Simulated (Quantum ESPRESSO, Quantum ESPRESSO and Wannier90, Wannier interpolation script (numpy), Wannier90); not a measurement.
# Fe: Hall response along the path from bcc to fcc

Aim: follow the Hall response of Fe as the cell is stretched from bcc to fcc at fixed volume.

Method: PBE, plane waves, spinors with spin–orbit coupling; Wannier interpolation, in Quantum ESPRESSO and Wannier90.

## (1) Starting point

The structure is cubic, space group Im-3m (No. 229). Conventional cell: a = 2.867 Å, b = 2.867 Å, c = 2.867 Å, α = 90.00°, β = 90.00°, γ = 90.00°. Nearest to Fe lie 8 Fe at 2.48 Å. body-centred tetragonal cell at the summed volumes of the elements.

Body-centred tetragonal cell at the summed volumes of the elements.

 

## (2) SCF on spinors, Quantum ESPRESSO

Without spin–orbit coupling the anomalous Hall conductivity of a collinear magnet vanishes, so the run uses two-component states. It also sets the energy scale for the windows of the Wannier step. With the coupling on, the direction of the moments lowers the symmetry and decides which components may be finite.

Starting order: parallel moments, majority spin along (0.00, 0.00, 1.00).

Contents of scf.in:

```
&control
  calculation = 'scf', prefix = 'w', outdir = './tmp', pseudo_dir = './pseudo'
/
&system
  ibrav = 0, nat = 1, ntyp = 1
  ecutwfc = 77
  occupations = 'smearing', smearing = 'fd', degauss = 0.003675
  nbnd = 29
  noncolin = .true., lspinorb = .true.
  starting_magnetization(1) = 0.244, angle1(1) = 0.0000, angle2(1) = 0.0000
/
&electrons
  conv_thr = 1e-09, mixing_beta = 0.4, mixing_mode = 'plain', electron_maxstep = 100
/
CELL_PARAMETERS angstrom
 -1.43338141 1.43338141 1.43338141
 1.43338141 -1.43338141 1.43338141
 1.43338141 1.43338141 -1.43338141
ATOMIC_SPECIES
 Fe 1.0 Fe.upf
ATOMIC_POSITIONS crystal
 Fe 0.00000000 0.00000000 0.00000000
K_POINTS automatic
 10 10 10 0 0 0
```

On the command line:

```sh
$ OMP_NUM_THREADS=1 mpirun -n 4 pw.x -nk 4 -in scf.in > scf.out
```

Output:

```text
[excerpt: banner, timings and solver notes left out]
Program PWSCF v.7.5 starts
     bravais-lattice index     =            0
     lattice parameter (alat)  =       4.6916  a.u.
     unit-cell volume          =      79.4954 (a.u.)^3
     number of atoms/cell      =            1
     number of atomic types    =            1
     number of electrons       =        16.00
     number of Kohn-Sham states=           29
[...]
Called by *egterg:
     Called by h_psi:
                                        0.00s GPU  (    1120 calls)
     General routines
     Parallel routines
=------------------------------------------------------------------------------=
   JOB DONE.
=------------------------------------------------------------------------------=
=------------------------------------------------------------------------------=
   JOB DONE.
=------------------------------------------------------------------------------=
[key lines of the parts left out:]
total magnetization       =    -0.00    -0.00     2.24 Bohr mag/cell
!    total energy              =    -250.64202865 Ry
the Fermi energy is    17.6961 ev
convergence has been achieved in  12 iterations
```

The job ended after 34 s (4 MPI ranks of Arm Neoverse V1, shared host).

Numbers from this step:

```
Fermi energy           : 17.70 eV
magnetization          : 0, 0, 2.24 μB
absolute magnetization : 2.41 μB
```

The run ends ferromagnetic, in the typed pattern.

## (3) Non-self-consistent run

This interface needs every point of a uniform mesh, without symmetry, and many empty states for the outer window.

Contents of nscf.in:

```
&control
  calculation = 'nscf', prefix = 'w', outdir = './tmp', pseudo_dir = './pseudo', verbosity = 'low'
/
&system
  ibrav = 0, nat = 1, ntyp = 1
  ecutwfc = 77
  occupations = 'smearing', smearing = 'fd', degauss = 0.003675
  nbnd = 46
  noncolin = .true., lspinorb = .true.
  starting_magnetization(1) = 0.244, angle1(1) = 0.0000, angle2(1) = 0.0000
  nosym = .true., noinv = .true.
/
&electrons
  conv_thr = 1e-09, mixing_beta = 0.4, mixing_mode = 'plain', electron_maxstep = 100, diago_full_acc = .true.
/
CELL_PARAMETERS angstrom
 -1.43338141 1.43338141 1.43338141
 1.43338141 -1.43338141 1.43338141
 1.43338141 1.43338141 -1.43338141
ATOMIC_SPECIES
 Fe 1.0 Fe.upf
ATOMIC_POSITIONS crystal
 Fe 0.00000000 0.00000000 0.00000000
K_POINTS crystal
343
 0.0000000000 0.0000000000 0.0000000000 0.00291545
 0.0000000000 0.0000000000 0.1428571429 0.00291545
 0.0000000000 0.0000000000 0.2857142857 0.00291545
 ... (the rest of the uniform mesh)
```

On the command line:

```sh
$ OMP_NUM_THREADS=1 mpirun -n 4 pw.x -nk 4 -in nscf.in > nscf.out
```

Output:

```text
[excerpt: banner, timings and solver notes left out]
[banner, memory and clock lines left out]
     bravais-lattice index     =            0
     lattice parameter (alat)  =       4.6916  a.u.
     unit-cell volume          =      79.4954 (a.u.)^3
     number of atoms/cell      =            1
     number of atomic types    =            1
     number of electrons       =        16.00
     number of Kohn-Sham states=           46
     kinetic-energy cutoff     =      77.0000  Ry
     charge density cutoff     =     308.0000  Ry
[...]
new r_m :   0.4125 (alat units)  1.9353 (a.u.) for type    1
     The potential is recalculated from file :
     ./tmp/w.save/charge-density
     Starting wfcs are   20 randomized atomic wfcs +   26 random wfcs
     Band Structure Calculation
     End of band structure calculation
     Number of k-points >= 100: set verbosity='high' to print the bands.
     the Fermi energy is    17.7258 ev
     (compare with:    17.6961 eV, computed in scf)
     XML data file, pseudopotentials, collected wavefunctions
                                        0.00s GPU  (    2601 calls)
                                        0.00s GPU  (    2601 calls)
```

Run time: 1.7 min. Hardware: 4 MPI ranks.

## (4) The interface to Wannier90

Overlaps between neighbouring points give spreads and the position operator; the spin matrices serve the spin current.

Contents of pw2wan.in:

```
&inputpp
  outdir = './tmp', prefix = 'w', seedname = 'w'
  write_mmn = .true., write_amn = .true., write_spn = .true., spn_formatted = .true.
/
```

On the command line:

```sh
$ OMP_NUM_THREADS=1 mpirun -n 4 pw2wannier90.x -in pw2wan.in > pw2wannier90.out
```

Output:

```text
[excerpt: banner, timings and solver notes left out]
[banner, memory and clock lines left out]
     Reading nscf_save data
     ./tmp/w.save/
     IMPORTANT: XC functional enforced from input :
     Exchange-correlation= PBE
                           (   1   4   3   4   0   0   0)
     Any further DFT definition will be discarded
     Please, verify this is what you really want
     Reading collected, re-writing distributed wavefunctions
      Spin CASE ( non-collinear )
  Wannier mode is: standalone
  -----------------
  *** Reading nnkp
  -----------------
[...]
0.000000    0.000000    0.000000  0  1  1    1.000000
    0.000000    0.000000    0.000000  1  1  1    1.000000
[... cut ...]
  AMN calculated
  ---------------
  *** Compute  M
  ---------------
  Number of local k points =      343
     341     342     343
  MMN calculated
  ------------------
  *** Compute  Spin
  ------------------
  Number of local k points =      343
     341     342     343
  SPIN calculated
  *** Orbital terms are not computed
  *** SHC terms are not computed
  ----------------
  *** Write bands
  ----------------
  *** Plot info is not printed
  *** Parity info is not printed
  ------------
  *** Stop pp
  ------------
     Internal routines:
     Internal routines:
```

It took 36 s on 4 MPI ranks.

## (5) Wannier90

The subspace is chosen for smoothness across the zone with the frozen states kept; with no localisation steps the functions are the projections of the trial orbitals on that subspace.

Contents of w.win:

```
num_wann = 18
num_bands = 38
exclude_bands = 1-8
dis_win_max = 68.44
dis_froz_max = 20.7
dis_num_iter = 100
dis_conv_tol = 1e-7
dis_mix_ratio = 0.8
num_iter = 0
conv_tol = 1e-6
conv_window = 4
num_print_cycles = 50
guiding_centres = true
spinors = true
spn_formatted = true
write_u_matrices = true
begin projections
f=0.000000,0.000000,0.000000:s;p;d
end projections
begin unit_cell_cart
ang
 -1.43338141 1.43338141 1.43338141
 1.43338141 -1.43338141 1.43338141
 1.43338141 1.43338141 -1.43338141
end unit_cell_cart
begin atoms_frac
Fe 0.00000000 0.00000000 0.00000000
end atoms_frac
mp_grid = 7 7 7
begin kpoints
 0.0000000000 0.0000000000 0.0000000000
 0.0000000000 0.0000000000 0.1428571429
 0.0000000000 0.0000000000 0.2857142857
 ... (the rest of the uniform mesh)
end kpoints
```

On the command line:

```sh
$ OMP_NUM_THREADS=1 mpirun -n 4 wannier90.x w > wannier90.out
```

Output:

```text
[excerpt: banners, tables of k-points and intermediate centres left out]
                                    SYSTEM
                                    ------
                              Lattice Vectors (Ang)
                    a_1    -1.433381   1.433381   1.433381
                    a_2     1.433381  -1.433381   1.433381
                    a_3     1.433381   1.433381  -1.433381
                   Unit Cell Volume:      11.78000  (Ang^3)
                        Reciprocal-Space Vectors (Ang^-1)
                    b_1     0.000000   2.191735   2.191735
[...]
 All done: wannier90 exiting
```

Numbers from this step:

```yaml
gauge_invariant_spread: 10.00 Å²
diagonal_spread: 9.54e-6 Å²
off_diagonal_spread: 8.229 Å²
total_spread: 18.23 Å²
```

Interpolated by postw90 (geninterp) along a path through the zone, the model misses the run's bands near the Fermi energy by 7.6 meV r.m.s. (54 meV at most).

## (6) Sums over the zone

Now the model is summed over the zone. Several meshes show the convergence; the finer ones use the symmetry of the state to skip equivalent points.

A script takes Wannier90's subspace and gauge as they are, with no iterations of its own, and reads the exact spin matrices. Pairs of states closer than 0.02 eV are damped in the spin and orbital sums (the key broadening serves the optics alone). Meshes are rounded to multiples of the Wannier mesh, and the results are averaged over the point group, which imposes its zeros and equalities. The key l_leaves_out drops the listed p shells from the orbital operator. Vectors are given as (σ_yz, σ_zx, σ_xy). The axis is that of the majority spin, which the programs print as a positive magnetization (up less down electrons); the magnetic moment of electrons points against their spin, so papers that count along it give the other sign.

Contents of berry.in:

```
seed = w
model = wannier90
reduce_mesh = true
fermi_energy = 17.69609
temperature = 300
threads = 4
electrons = 8
moments = -0.000 -0.000 2.318
meshes = 49 49 49  105 105 105  154 154 154
outer_window = 9.31 68.44
frozen_window = 9.31 20.7
l_leaves_out = 2  # p shells of the metals
broadening = 0.2
plane = -0.5 -0.0 -0.5  1 0 0  0 0 1
plane_points = 61
node_window = 0.2
node_mesh = 14
```

On the command line:

```sh
$ python berry.py berry.in
```

Output:

```text
Wannier interpolation of Berry-phase quantities

 bands 38, functions 18, k-points 343 (7 7 7), neighbours 12
 states in the outer window: 30 to 37; frozen: 10 to 12
 subspace: Omega_I = 10.0038 A^2 [...]; least singular value of the projections 2.39e-01; [...]; share on the trial orbitals 0.9847
 total spread 18.2329 A^2
   n      centre (A)                     spread (A^2)
   1    0.0000    0.0000    0.0000     1.6130
   2    0.0000    0.0000    0.0000     1.6502
   3    0.0000    0.0000    0.0000     1.5747
   4    0.0000    0.0000    0.0000     1.6081
   5    0.0000    0.0000    0.0000     1.5747
   6    0.0000    0.0000    0.0000     1.6081
[...]
sums are averaged over 16 operations of the point group (8 with time reversal)
 Fermi level of the model for 8 electrons at 300 K: 17.6947 eV (-1 meV from the typed one)
 model ready after 11 s

 anomalous Hall conductivity at the Fermi level (S/cm)
   mesh            T = 0: yz          zx          xy    |  T: yz          zx          xy       seconds   points summed
   49   49   49          0.0         0.0      -826.6  |         0.0         0.0      -783.6      17.5    117649
  105  105  105          0.0         0.0      -790.4  |         0.0         0.0      -752.8      14.9     98784
  154  154  154          0.0         0.0      -797.8  |         0.0         0.0      -758.3      41.5    286062
 mesh 49 49 49: spin Hall z:xy x:yz y:zx     112.6     642.5     625.9; orbital    2034.2    2037.4    2066.1; Nernst   0.000   0.000  -0.455
 mesh 105 105 105: spin Hall z:xy x:yz y:zx     100.7     564.3     568.3; orbital    2024.3    2047.7    2044.3; Nernst   0.000   0.000  -0.637
 mesh 154 154 154: spin Hall z:xy x:yz y:zx     105.0     625.6     635.8; orbital    2024.5    2048.8    2045.5; Nernst   0.000   0.000  -0.563
 largest part removed by the averaging on the shifted mesh 49 49 49 (noise of model and mesh): ahc 20, shc 109, ohc 21

 at the Fermi level, T = 300 K: states below 8.000, density of states 1.067 /eV a cell
 anomalous Nernst conductivity yz zx xy (A/(m K)):     0.000     0.000    -0.563
 plasma energies xx yy zz (eV):    6.324    6.324    6.301
 spin moment of the model (muB):    0.000    0.000    2.287
 orbital moment about the atoms (muB):   0.0000   0.0000   0.0577
 spin Hall conductivity ((hbar/e) S/cm); rows current, columns field
   x         0.0        0.0        0.0
             0.0        0.0      625.6
             0.0     -635.8        0.0
   y         0.0        0.0     -625.6
             0.0        0.0        0.0
           635.8        0.0        0.0
   z         0.0      105.0        0.0
          -105.0        0.0        0.0
             0.0        0.0        0.0
 orbital (atom-centred) Hall conductivity ((hbar/e) S/cm); rows current, columns field
   x         0.0        0.0        0.0
             0.0        0.0     2048.8
             0.0    -2045.5        0.0
   y         0.0        0.0    -2048.8
             0.0        0.0        0.0
          2045.5        0.0        0.0
   z         0.0     2024.5        0.0
         -2024.5        0.0        0.0
             0.0        0.0        0.0
[...]
curvature map on 61 x 61 points: largest |Omega| x y z (A^2)       10.9       10.9       29.4

 touching points of neighbouring bands within 0.2 eV: 33 found (4 s; the search isn't exhaustive)
    k (fractional)              lower band  E-EF (eV)  Chern number
  -0.1586   0.1586   0.1753        8      -0.093 line or unresolved
   0.1586  -0.1586   0.1753        8      -0.093 line or unresolved
  -0.4243   0.4243   0.2297        7       0.001 line or unresolved
   0.4243  -0.4243   0.2297        7       0.001 line or unresolved
   0.1224  -0.1224  -0.1127        8      -0.132 line or unresolved
  -0.1224   0.1224  -0.1127        8      -0.132 line or unresolved
   0.0872  -0.0872   0.0940        8      -0.133 line or unresolved
  -0.0872   0.0872   0.0940        8      -0.133 line or unresolved
  -0.1641   0.1641   0.1849        8      -0.085 line or unresolved
   0.1641  -0.1641   0.1849        8      -0.085 line or unresolved
  -0.0726   0.0726  -0.0731        8      -0.129 line or unresolved
   0.0726  -0.0726  -0.0731        8      -0.129 line or unresolved
  -0.1856   0.1856   0.1644        8      -0.084 line or unresolved
   0.1856  -0.1856   0.1644        8      -0.084 line or unresolved
   0.0849  -0.0849   0.0914        8      -0.133 line or unresolved
   0.0349   0.0349  -0.0349        9      -0.086       -1
  -0.4718  -0.4718   0.4718        6       0.036       +1
   0.4497  -0.4497  -0.2406        7       0.097 line or unresolved
  -0.4497   0.4497  -0.2406        7       0.097 line or unresolved
   0.2349  -0.2349  -0.4352        7       0.046 line or unresolved
  -0.2349   0.2349  -0.4352        7       0.046 line or unresolved
   0.1861  -0.1861  -0.1646        8      -0.084 line or unresolved
  -0.1861   0.1861  -0.1646        8      -0.084 line or unresolved
  -0.0757   0.0757   0.0796        8      -0.130 line or unresolved
  -0.2381   0.2381  -0.4429        7       0.074 line or unresolved
   0.2381  -0.2381  -0.4429        7       0.074 line or unresolved
  -0.2365   0.2365   0.4389        7       0.060 line or unresolved
   0.2365  -0.2365   0.4389        7       0.060 line or unresolved
   0.2071  -0.2071  -0.3885        7      -0.181 line or unresolved
  -0.2071   0.2071  -0.3885        7      -0.181 line or unresolved
  -0.2240   0.2240   0.2301        9       0.111 line or unresolved
   0.2240  -0.2240   0.2301        9       0.111 line or unresolved
  -0.0349  -0.0349   0.0349        9      -0.086       +1

 done after 91 s
```

Wall time 91 s (4 threads); peak memory 0.49 GiB.

The model follows the run's bands within 1.5 eV of the Fermi energy to 7.6 meV r.m.s. and 54 meV at worst, inside the 50 and 400 meV that were set as limits.

On the meshes from coarse to fine the Hall conductivity along the spin axis at 300 K reads -784, -753 and -758 S/cm. The last step changes it by under 1 %, so at the Fermi energy the sum has settled for this model.

On the meshes from coarse to fine the spin Hall component z:xy at 300 K reads 113, 101 and 105 (hbar/e) S/cm. The last step changes it by about 4 %.

T = 300 K, mesh [154, 154, 154]. The anomalous Hall conductivity, xy by shift of the Fermi energy, zero at the neutral filling:

| shift of the Fermi energy (eV) | anomalous Hall conductivity, xy (S/cm) |
| --- | --- |
| -1.50 | 375 |
| -1.35 | 417 |
| -1.20 | -837 |
| -1.05 | -1290 |
| -0.95 | -1277 |
| -0.80 | 401 |
| -0.65 | 323 |
| -0.50 | -15.8 |
| -0.35 | -336 |
| -0.20 | -625 |
| -0.05 | -780 |
| 0.00 | -758 |
| 0.05 | -700 |
| 0.20 | -708 |
| 0.35 | -412 |
| 0.50 | -394 |
| 0.65 | -382 |
| 0.80 | -366 |
| 0.95 | -346 |
| 1.05 | -348 |
| 1.20 | -372 |
| 1.35 | -388 |
| 1.50 | -419 |

T = 300 K, mesh [154, 154, 154]. Table of spin Hall conductivity, z:xy by shift of the Fermi energy, zero at the neutral filling:

| shift of the Fermi energy (eV) | spin Hall conductivity, z:xy ((hbar/e) S/cm) |
| --- | --- |
| -1.50 | -204 |
| -1.35 | -249 |
| -1.20 | -132 |
| -1.05 | 197 |
| -0.95 | 807 |
| -0.80 | 32.4 |
| -0.65 | -24.4 |
| -0.50 | 22.7 |
| -0.35 | 84 |
| -0.20 | 77.3 |
| -0.05 | 105 |
| 0.00 | 105 |
| 0.05 | 68.6 |
| 0.20 | 29.3 |
| 0.35 | -63.8 |
| 0.50 | -85.1 |
| 0.65 | -89.5 |
| 0.80 | -80.4 |
| 0.95 | -62.9 |
| 1.05 | -49.4 |
| 1.20 | -31.3 |
| 1.35 | -12.3 |
| 1.50 | 21.2 |

## (7) The state with spin–orbit coupling, Quantum ESPRESSO

The next member (c/a = 1.059) is run with the same steps, on meshes that follow the cell.

Starting order: parallel moments, majority spin along (0.00, 0.00, 1.00).

The cell differs from the one that the last finished run ended in (α 109.5 → 111.1°, β 109.5 → 111.1°, γ 109.5 → 106.3°; other edges change by under 0.2 %).

Edit scf.in of step 2 so:

```diff
@@ -15,5 +15,5 @@
 CELL_PARAMETERS angstrom
- -1.43338141 1.43338141 1.43338141
- 1.43338141 -1.43338141 1.43338141
- 1.43338141 1.43338141 -1.43338141
+ -1.40617514 1.40617514 1.48938326
+ 1.40617514 -1.40617514 1.48938326
+ 1.40617514 1.40617514 -1.48938326
 ATOMIC_SPECIES
```

On the command line:

```sh
$ OMP_NUM_THREADS=1 mpirun -n 4 pw.x -nk 4 -in scf.in > scf.out
```

Output:

```text
[excerpt: banner, timings and solver notes left out]
[banner, memory and clock lines left out]
     bravais-lattice index     =            0
     lattice parameter (alat)  =       4.6951  a.u.
     unit-cell volume          =      79.4954 (a.u.)^3
     number of atoms/cell      =            1
     number of atomic types    =            1
     number of electrons       =        16.00
[...]
xc contribution           =     -35.55012115 Ry
     ewald contribution        =    -171.96516260 Ry
     total magnetization       =     0.00    -0.00     2.30 Bohr mag/cell
     absolute magnetization    =     2.46 Bohr mag/cell
     convergence has been achieved in  12 iterations
     XML data file, charge density, pseudopotentials, collected wavefunctions
                                        0.00s GPU  (    1155 calls)
                                        0.00s GPU  (    1155 calls)
[key lines of the parts left out:]
!    total energy              =    -250.64162425 Ry
the Fermi energy is    17.7399 ev
```

Run time: 34 s. Hardware: 4 MPI ranks; 2.3 min of CPU time.

Read from the output:

| Property | Result |
| --- | --- |
| Fermi energy | 17.74 eV |
| magnetization | 0, 0, 2.3 μB |
| absolute magnetization | 2.46 μB |

The run ends ferromagnetic, in the typed pattern.

[end of part 1 of 2]

[Logs and program files are shortened in this print: banners, set-up blocks, solver, clock and traceback lines can be left out without a mark of their own.]

[Logs are printed without paths, hosts, clocks, repeated set-up lines and the standing remarks that a program may print on its own settings, such as how far it seeks lower states.]

[Hosts, paths, dates, database ids (printed as entryN), source tags and the programs' standing remarks are cut or masked in the printed files.]

[Where a cell is said to come from a database of computed structures, the database is the Materials Project.]

[Lattice constants of own cells that a recipe calls measured were typed without a cited source.]
